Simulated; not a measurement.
### Generalised stacking fault on (112) of a Nb-Li solid solution (54 atoms): cost and accuracy of settings

The cell holds 54 atoms: 30 Nb and 24 Li. Its edges and angles: a = 8.820 Å, b = 4.801 Å, c = 25.266 Å, α = 90.0°, β = 84.4°, γ = 90.0°. It derives from Nb and Li. bcc Nb (a = 3.3949 A), cell with z along [112], 3 x 1 x 3 periods; the third cell vector is tilted by 0.833 of 1/2<111> (its sense, twinning or antitwinning, isn't checked) and lengthened by 0.2 A, so the cell holds one fault; displaced by a Gaussian of 0.01 A; 24 of 54 Nb sites given to Li at random (lattice constant by Vegard's rule between Nb and Li). The structure's axis is c.

```
method                      : Kohn-Sham DFT, PBE, PAW (set soft_2), plane waves (and 2 further levels or steps)
program                     : unnamed code
settings of one run         : cutoff 420 eV, 2×4×1 k-mesh, Fermi-Dirac occupations, smearing width 0.1 eV, threads 4, repeats 1×1×1
cost                        : 8 runs, 16 min in all on 4 threads of Intel Xeon Platinum 8259CL at 2.50GHz (Skylake/Cascade Lake), shared host (the runs of this entry)
notes                       : 145 levels are partly filled, by over 2 % (on the run’s k-points), as in a metal. The geometry was built by rule, was displaced at random and isn’t relaxed at this level: its force components are 0.48 eV/Å r.m.s. The host structure and its lattice constant were typed by rule, without a check against the phase diagram.
free energy per atom        : -2619.5018 eV/atom
density                     : 4.606 g/cm³
pressure                    : -10.26 GPa
r.m.s. force component      : 0.4759 eV/Å
wall time of the 8 DFT runs : 16 min
```

Tightening the reference moves its forces by 0.0015 % with the preset high at the same cutoff, within the tolerance. No finished run tests a higher cutoff or a denser k-mesh on its own, so convergence there is open, and in a cell without a clear gap sampling can be the largest error. Of the other numerical variants, support functions medium (0.20 %) and cutoff 300 eV (0.24 %) stay within 1 % of the reference; cutoff 250 eV (4.1 %) and Γ point alone (132 %) lie over 1 %. The change to functional BLYP moves the forces by 78 meV/Å r.m.s. (16 %). Left aside here: spin polarised (0.015 meV/Å).

[Logs are printed without paths, hosts, clocks, repeated set-up lines and the standing remarks that a program may print on its own settings, such as how far it seeks lower states.]

[Hosts, paths, dates, database ids (printed as entryN), source tags and the programs' standing remarks are cut or masked in the printed files.]
